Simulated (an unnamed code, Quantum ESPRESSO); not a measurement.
# 1T-CoClI, 1 layer: simulated STM images, part 2 of 5

Wanted: constant-height and constant-current maps of 1T-CoClI, 1 layer.

Quantum ESPRESSO 7.5; plane-wave DFT, PBE, GBRV ultrasoft pseudopotentials; geometry and cross-check by the unnamed code with PAW datasets.

So far. Step 2 (Relaxation with the unnamed code): The relaxation lowers the energy by 127 meV an atom.

**3. Self-consistent run**

The faces differ, yet the run goes without a dipole correction: the window maps sit close to the surface, but its vacuum levels are no clean work functions.

Level of this step: plane-wave DFT, PBE, GBRV ultrasoft pseudopotentials (Quantum ESPRESSO 7.5).

Input file scf.in:

```
&control
  prefix = 'scf'
  outdir = './out'
  pseudo_dir = './pseudo'
  calculation = 'scf'
  tprnfor = .true.
/
&system
  ibrav = 0
  nat = 3
  ntyp = 3
  ecutwfc = 40
  ecutrho = 200
  occupations = 'smearing'
  smearing = 'gaussian'
  degauss = 0.01
  nspin = 2
  starting_magnetization(2) = 0.5
/
&electrons
  conv_thr = 1e-07
  mixing_beta = 0.4
  electron_maxstep = 120
  mixing_mode = 'local-TF'
/
ATOMIC_SPECIES
  I   126.9045  i_pbe_v1.uspp.F.UPF
  Co  58.9332  co_pbe_v1.2.uspp.F.UPF
  Cl  35.4500  cl_pbe_v1.4.uspp.F.UPF
CELL_PARAMETERS angstrom
  3.58520100001537 0.00000000000000 0.00000000000000
  -1.79260050000769 3.10487514368669 0.00000000000000
  0.00000000000000 0.00000000000000 18.47932264390000
ATOMIC_POSITIONS crystal
  I   0.666666666667 0.333333333333 0.419931561794
  Co  0.000000000000 0.000000000000 0.515763202579
  Cl  0.333333333333 0.666666666667 0.582987421027
K_POINTS automatic
  12 12 1 0 0 0
```

Run with:

```bash
$ OMP_NUM_THREADS=1 mpirun -n 4 pw.x -nk 4 -in scf.in > scf.out
```

What it wrote:

```text
Program PWSCF v.7.5 starts
[citation notice left out]

     Parallel version (MPI & OpenMP), running on       4 processor cores
     Number of MPI processes:                 4
     Threads/MPI process:                     1

     MPI processes distributed on     1 nodes
[...]
Current dimensions of program PWSCF are:
     Max number of different atomic species (ntypx) = 10
     Max number of k-points (npk) =  40000
     Max angular momentum in pseudopotentials (lmaxx) =  4
     Message from routine setup:
     using ibrav=0 with symmetry is DISCOURAGED, use correct ibrav instead

     K-points division:     npool     =       4
     Subspace diagonalization in iterative solution of the eigenvalue problem:
     a serial algorithm will be used

     G-vector sticks info
     --------------------
     sticks:   dense  smooth     PW     G-vecs:    dense   smooth      PW
     Sum         637     511    151                66397    47547    7907

     Using Slab Decomposition

     bravais-lattice index     =            0
     lattice parameter (alat)  =       6.7750  a.u.
     unit-cell volume          =    1388.1625 (a.u.)^3
     number of atoms/cell      =            3
     number of atomic types    =            3
     number of electrons       =        31.00
     number of Kohn-Sham states=           20
     kinetic-energy cutoff     =      40.0000  Ry
     charge density cutoff     =     200.0000  Ry
     scf convergence threshold =      1.0E-07
     mixing beta               =       0.4000
     number of iterations used =            8  local-TF  mixing
     Exchange-correlation=  SLA  PW   PBX  PBC
                           (   1   4   3   4   0   0   0)

     celldm(1)=   6.775048  celldm(2)=   0.000000  celldm(3)=   0.000000
     celldm(4)=   0.000000  celldm(5)=   0.000000  celldm(6)=   0.000000

     crystal axes: (cart. coord. in units of alat)
               a(1) = (   1.000000   0.000000   0.000000 )
               a(2) = (  -0.500000   0.866025   0.000000 )
               a(3) = (   0.000000   0.000000   5.154334 )

     reciprocal axes: (cart. coord. in units 2 pi/alat)
               b(1) = (  1.000000  0.577350 -0.000000 )
               b(2) = (  0.000000  1.154701  0.000000 )
               b(3) = (  0.000000 -0.000000  0.194011 )

     PseudoPot. # 1 for I  read from file:
     ./pseudo/i_pbe_v1.uspp.F.UPF
     Pseudo is Ultrasoft + core correction, Zval =  7.0
     Generated by new atomic code, or converted to UPF format
     Using radial grid of  893 points,  6 beta functions with:
                l(1) =   0
                l(2) =   0
                l(3) =   1
                l(4) =   1
                l(5) =   2
                l(6) =   2
     Q(r) pseudized with  8 coefficients,  rinner =    1.500   1.500   1.500
                                                       1.500   1.500

     PseudoPot. # 2 for Co read from file:
     ./pseudo/co_pbe_v1.2.uspp.F.UPF
     Pseudo is Ultrasoft + core correction, Zval = 17.0
     Generated by new atomic code, or converted to UPF format
     Using radial grid of  863 points,  6 beta functions with:
                l(1) =   0
                l(2) =   0
                l(3) =   1
                l(4) =   1
                l(5) =   2
                l(6) =   2
     Q(r) pseudized with  8 coefficients,  rinner =    1.200   1.200   1.200
                                                       1.200   1.200

     PseudoPot. # 3 for Cl read from file:
     ./pseudo/cl_pbe_v1.4.uspp.F.UPF
     Pseudo is Ultrasoft + core correction, Zval =  7.0
     Generated by new atomic code, or converted to UPF format
     Using radial grid of  909 points,  6 beta functions with:
                l(1) =   0
                l(2) =   0
                l(3) =   1
                l(4) =   1
                l(5) =   2
                l(6) =   2
     Q(r) pseudized with  8 coefficients,  rinner =    1.300   1.300   1.300
                                                       1.300   1.300

     atomic species   valence    mass     pseudopotential
     I                 7.00   126.90450     I ( 1.00)
     Co               17.00    58.93320     Co( 1.00)
     Cl                7.00    35.45000     Cl( 1.00)

     Starting magnetic structure
     atomic species   magnetization
     I               0.000
     Co              0.500
     Cl              0.000

      6 Sym. Ops. (no inversion) found

   Cartesian axes

     site n.     atom                  positions (alat units)
         1        I      tau(   1) = (   0.5000000   0.2886751   2.1644674  )
         2        Co     tau(   2) = (   0.0000000   0.0000000   2.6584157  )
         3        Cl     tau(   3) = (  -0.0000000   0.5773503   3.0049118  )

     number of k points=    19  Gaussian smearing, width (Ry)=  0.0100
                       cart. coord. in units 2pi/alat
        k(    1) = (   0.0000000   0.0000000   0.0000000), wk =   0.0069444
        k(    2) = (   0.0000000   0.0962250   0.0000000), wk =   0.0416667
        k(    3) = (   0.0000000   0.1924501   0.0000000), wk =   0.0416667
        k(    4) = (   0.0000000   0.2886751   0.0000000), wk =   0.0416667
        k(    5) = (   0.0000000   0.3849002   0.0000000), wk =   0.0416667
        k(    6) = (   0.0000000   0.4811252   0.0000000), wk =   0.0416667
        k(    7) = (   0.0000000  -0.5773503   0.0000000), wk =   0.0208333
        k(    8) = (   0.0833333   0.1443376   0.0000000), wk =   0.0416667
        k(    9) = (   0.0833333   0.2405626   0.0000000), wk =   0.0833333
        k(   10) = (   0.0833333   0.3367877   0.0000000), wk =   0.0833333
[...]
k(   19) = (   0.3333333   0.5773503   0.0000000), wk =   0.0138889

     Dense  grid:    66397 G-vectors     FFT dimensions: (  32,  32, 160)

     Smooth grid:    47547 G-vectors     FFT dimensions: (  27,  27, 144)

     Check: negative core charge=   -0.000007
     Generating pointlists ...
     new r_m :   0.3134 (alat units)  2.1235 (a.u.) for type    1
     new r_m :   0.2778 (alat units)  1.8818 (a.u.) for type    2
     new r_m :   0.2778 (alat units)  1.8818 (a.u.) for type    3

     Initial potential from superposition of free atoms

     starting charge      29.9999, renormalised to      31.0000

     negative rho (up, down):  7.966E-03 8.052E-03
     Starting wfcs are   21 randomized atomic wfcs

[...]
estimated scf accuracy    <       0.08730996 Ry

     total magnetization       =     2.39 Bohr mag/cell
     absolute magnetization    =     2.49 Bohr mag/cell

     iteration #  6     ecut=    40.00 Ry     beta= 0.40
[...]
negative rho (up, down):  7.807E-03 7.470E-03

[...]
total energy              =    -397.47141161 Ry
     estimated scf accuracy    <       0.04652355 Ry

     total magnetization       =     2.44 Bohr mag/cell
     absolute magnetization    =     2.53 Bohr mag/cell

     iteration #  7     ecut=    40.00 Ry     beta= 0.40
[...]
negative rho (up, down):  7.848E-03 7.444E-03

[...]
total energy              =    -397.47100713 Ry
     estimated scf accuracy    <       0.00963042 Ry

     total magnetization       =     2.57 Bohr mag/cell
     absolute magnetization    =     2.64 Bohr mag/cell

     iteration #  8     ecut=    40.00 Ry     beta= 0.40
[...]
negative rho (up, down):  7.645E-03 7.292E-03

[...]
total energy              =    -397.47146732 Ry
     estimated scf accuracy    <       0.00149906 Ry

     total magnetization       =     2.71 Bohr mag/cell
     absolute magnetization    =     2.77 Bohr mag/cell

     iteration #  9     ecut=    40.00 Ry     beta= 0.40
[...]
negative rho (up, down):  7.554E-03 7.199E-03

[...]
total energy              =    -397.47162196 Ry
     estimated scf accuracy    <       0.00143699 Ry

     total magnetization       =     2.64 Bohr mag/cell
     absolute magnetization    =     2.70 Bohr mag/cell

     iteration # 10     ecut=    40.00 Ry     beta= 0.40
[...]
negative rho (up, down):  7.481E-03 7.108E-03

[...]
total energy              =    -397.47183598 Ry
     estimated scf accuracy    <       0.00067591 Ry

     total magnetization       =     2.69 Bohr mag/cell
     absolute magnetization    =     2.75 Bohr mag/cell

     iteration # 11     ecut=    40.00 Ry     beta= 0.40
[...]
negative rho (up, down):  7.498E-03 7.125E-03

[...]
total energy              =    -397.47188861 Ry
     estimated scf accuracy    <       0.00008089 Ry

     total magnetization       =     2.67 Bohr mag/cell
     absolute magnetization    =     2.73 Bohr mag/cell

     iteration # 12     ecut=    40.00 Ry     beta= 0.40
[...]
negative rho (up, down):  7.537E-03 7.174E-03

[...]
total energy              =    -397.47190809 Ry
     estimated scf accuracy    <       0.00004847 Ry

     total magnetization       =     2.68 Bohr mag/cell
     absolute magnetization    =     2.74 Bohr mag/cell

     iteration # 13     ecut=    40.00 Ry     beta= 0.40
[...]
negative rho (up, down):  7.671E-03 7.312E-03

[...]
total energy              =    -397.47190327 Ry
     estimated scf accuracy    <       0.00002075 Ry

     total magnetization       =     2.68 Bohr mag/cell
     absolute magnetization    =     2.74 Bohr mag/cell

     iteration # 14     ecut=    40.00 Ry     beta= 0.40
[...]
negative rho (up, down):  7.631E-03 7.280E-03

[...]
total energy              =    -397.47190424 Ry
     estimated scf accuracy    <       0.00003358 Ry

     total magnetization       =     2.67 Bohr mag/cell
     absolute magnetization    =     2.73 Bohr mag/cell

     iteration # 15     ecut=    40.00 Ry     beta= 0.40
[...]
negative rho (up, down):  7.578E-03 7.244E-03

[...]
total energy              =    -397.47190785 Ry
     estimated scf accuracy    <       0.00000793 Ry

     total magnetization       =     2.68 Bohr mag/cell
     absolute magnetization    =     2.74 Bohr mag/cell

     iteration # 16     ecut=    40.00 Ry     beta= 0.40
[...]
negative rho (up, down):  7.578E-03 7.257E-03

[...]
total energy              =    -397.47190953 Ry
     estimated scf accuracy    <       0.00001644 Ry

     total magnetization       =     2.67 Bohr mag/cell
     absolute magnetization    =     2.73 Bohr mag/cell

     iteration # 17     ecut=    40.00 Ry     beta= 0.40
[...]
negative rho (up, down):  7.557E-03 7.244E-03

     Magnetic moment per site  (integrated on atomic sphere of radius R)
     atom   1 (R=0.313)  charge=  4.1124  magn=  0.1220
     atom   2 (R=0.278)  charge= 15.2072  magn=  2.2530
     atom   3 (R=0.278)  charge=  5.2746  magn=  0.1483

[...]
End of self-consistent calculation

 ------ SPIN UP ------------

          k = 0.0000 0.0000 0.0000 (  5891 PWs)   bands (ev):

   -97.4509 -60.8655 -60.6486 -60.6486 -17.1135 -14.9633  -6.6717  -5.4066
    -5.4066  -4.1235  -3.4921  -3.4921  -3.0765  -2.5040  -2.5040  -0.6055
    -0.6055   2.3705   3.4357   3.7544

          k = 0.0000 0.0962 0.0000 (  5905 PWs)   bands (ev):

   -97.4509 -60.8655 -60.6488 -60.6486 -17.0803 -14.9010  -6.6109  -5.5159
    -5.4029  -4.0293  -3.6003  -3.5364  -3.1842  -2.5488  -2.5066  -1.0489
    -0.6994   2.5793   3.5873   3.8541

          k = 0.0000 0.1925 0.0000 (  5896 PWs)   bands (ev):

   -97.4509 -60.8654 -60.6493 -60.6488 -16.9885 -14.7206  -6.4520  -5.7482
    -5.3960  -4.1319  -3.8722  -3.6347  -3.2815  -2.6124  -2.5463  -1.8551
    -0.9130   3.0606   3.9485   4.1431

          k = 0.0000 0.2887 0.0000 (  5938 PWs)   bands (ev):

   -97.4509 -60.8653 -60.6500 -60.6489 -16.8600 -14.4452  -6.3452  -5.9158
    -5.3954  -4.9266  -3.9041  -3.7220  -3.3301  -2.8374  -2.6706  -2.1566
    -1.1194   3.5762   3.8401   4.5669

          k = 0.0000 0.3849 0.0000 (  5946 PWs)   bands (ev):

   -97.4508 -60.8652 -60.6507 -60.6491 -16.7275 -14.1254  -6.5877  -6.0225
    -5.4065  -5.3867  -4.1843  -3.7536  -3.4418  -2.9666  -2.8689  -1.9947
    -1.2503   3.0017   4.1865   4.7330

          k = 0.0000 0.4811 0.0000 (  5952 PWs)   bands (ev):

   -97.4508 -60.8652 -60.6513 -60.6493 -16.6279 -13.8516  -7.0163  -6.2876
    -5.4227  -5.2769  -4.4242  -3.7277  -3.4982  -3.0660  -3.0401  -1.7770
    -1.3127   2.4237   4.1466   5.0042

[...]
the Fermi energy is    -1.0407 ev

!    total energy              =    -397.47191116 Ry
     estimated scf accuracy    <       0.00000007 Ry
     smearing contrib. (-TS)   =      -0.00467053 Ry
     internal energy E=F+TS    =    -397.46724063 Ry

     The total energy is F=E-TS. E is the sum of the following terms:
     one-electron contribution =   -1345.09614305 Ry
     hartree contribution      =     675.05667072 Ry
     xc contribution           =     -90.59190222 Ry
     ewald contribution        =     363.16413393 Ry

     total magnetization       =     2.68 Bohr mag/cell
     absolute magnetization    =     2.73 Bohr mag/cell

     convergence has been achieved in  17 iterations

     negative rho (up, down):  7.557E-03 7.244E-03

     Forces acting on atoms (cartesian axes, Ry/au):

     atom    1 type  1   force =     0.00000000    0.00000000    0.00106804
     atom    2 type  2   force =     0.00000000    0.00000000   -0.00267212
     atom    3 type  3   force =     0.00000000    0.00000000    0.00160408

     Total force =     0.003295     Total SCF correction =     0.001240
     SCF correction compared to forces is large: reduce conv_thr to get better values

[...]
=------------------------------------------------------------------------------=
   JOB DONE.
=------------------------------------------------------------------------------=
```

This step gave:

- free energy: -5407.8808 eV
- energy at zero smearing: -5407.8491 eV
- Fermi energy: -1.041 eV
- magnetization: 2.68 μB
- absolute magnetization: 2.73 μB
- site moments: 0.122, 2.253, 0.1483 μB

**4. Electrostatic potential**

The electrostatic potential (plot_num = 11) is written and averaged over planes.

Input file pot.in:

```
&inputpp
  prefix = 'scf'
  outdir = './out'
  filplot = 'pot.dat'
  plot_num = 11
/
```

Run with:

```bash
$ OMP_NUM_THREADS=1 mpirun -n 4 pp.x -in pot.in > pot.out
```

What it wrote:

```text
[banner, memory and clock lines left out]
Program POST-PROC v.7.5 starts

          URL

     ./out/scf.save/

     IMPORTANT: XC functional enforced from input :
     Exchange-correlation= PBE
                           (   1   4   3   4   0   0   0)
     Any further DFT definition will be discarded
     Please, verify this is what you really want

     Check: negative core charge=   -0.000007

     negative rho (up, down):  7.557E-03 7.244E-03

     Calling punch_plot, plot_num =  11
     Writing data to file  pot.dat
     Message from routine chdens:
     namelist plot not found or invalid, exiting
```

This step gave:

| Property | Result |
| --- | --- |
| slope of the potential above | -0.06627 eV/Å |
| upper vacuum line continued to the top atoms, over the Fermi level | 5.748 eV |
| slope of the potential below | -0.06639 eV/Å |
| lower vacuum line continued to the bottom atoms, over the Fermi level | 4.722 eV |

Electrostatic potential energy of an electron; zero at the Fermi level. Potential energy, planar mean against z:

```tsv
z (Å)	potential energy, planar mean (eV)
0.0	5.24
0.5	5.20
1.0	5.17
1.5	5.14
2.0	5.10
2.5	5.07
3.0	5.04
3.5	5.01
4.0	4.97
4.5	4.93
5.0	4.89
5.5	4.79
6.0	4.46
6.5	3.10
7.0	-3.22
7.5	-15.1
8.0	-15.6
8.5	-5.23
9.0	-3.99
9.5	-11.7
10.0	-6.20
10.5	-9.38
11.0	-8.65
11.5	2.07
12.0	5.00
12.5	5.51
13.0	5.58
13.5	5.56
14.0	5.53
14.5	5.50
15.0	5.47
15.5	5.44
16.0	5.40
16.5	5.37
17.0	5.34
17.5	5.30
18.0	5.27
```

The vacuum slopes by 66 meV/Å, alike on both sides: the field of the images of an uncorrected polar slab, so these levels are no clean work functions.

(Continued in part 3 of 5.)

[Logs are printed without paths, hosts, clocks, repeated set-up lines and the standing remarks that a program may print on its own settings, such as how far it seeks lower states.]

[Hosts, paths, dates, database ids (printed as entryN), source tags and the programs' standing remarks are cut or masked in the printed files.]

[Maps of the electrostatic potential energy from the unnamed code leave out the sawtooth potential of an applied field or a dipole correction, so their vacuum need not be flat; planar profiles and work functions include it.]
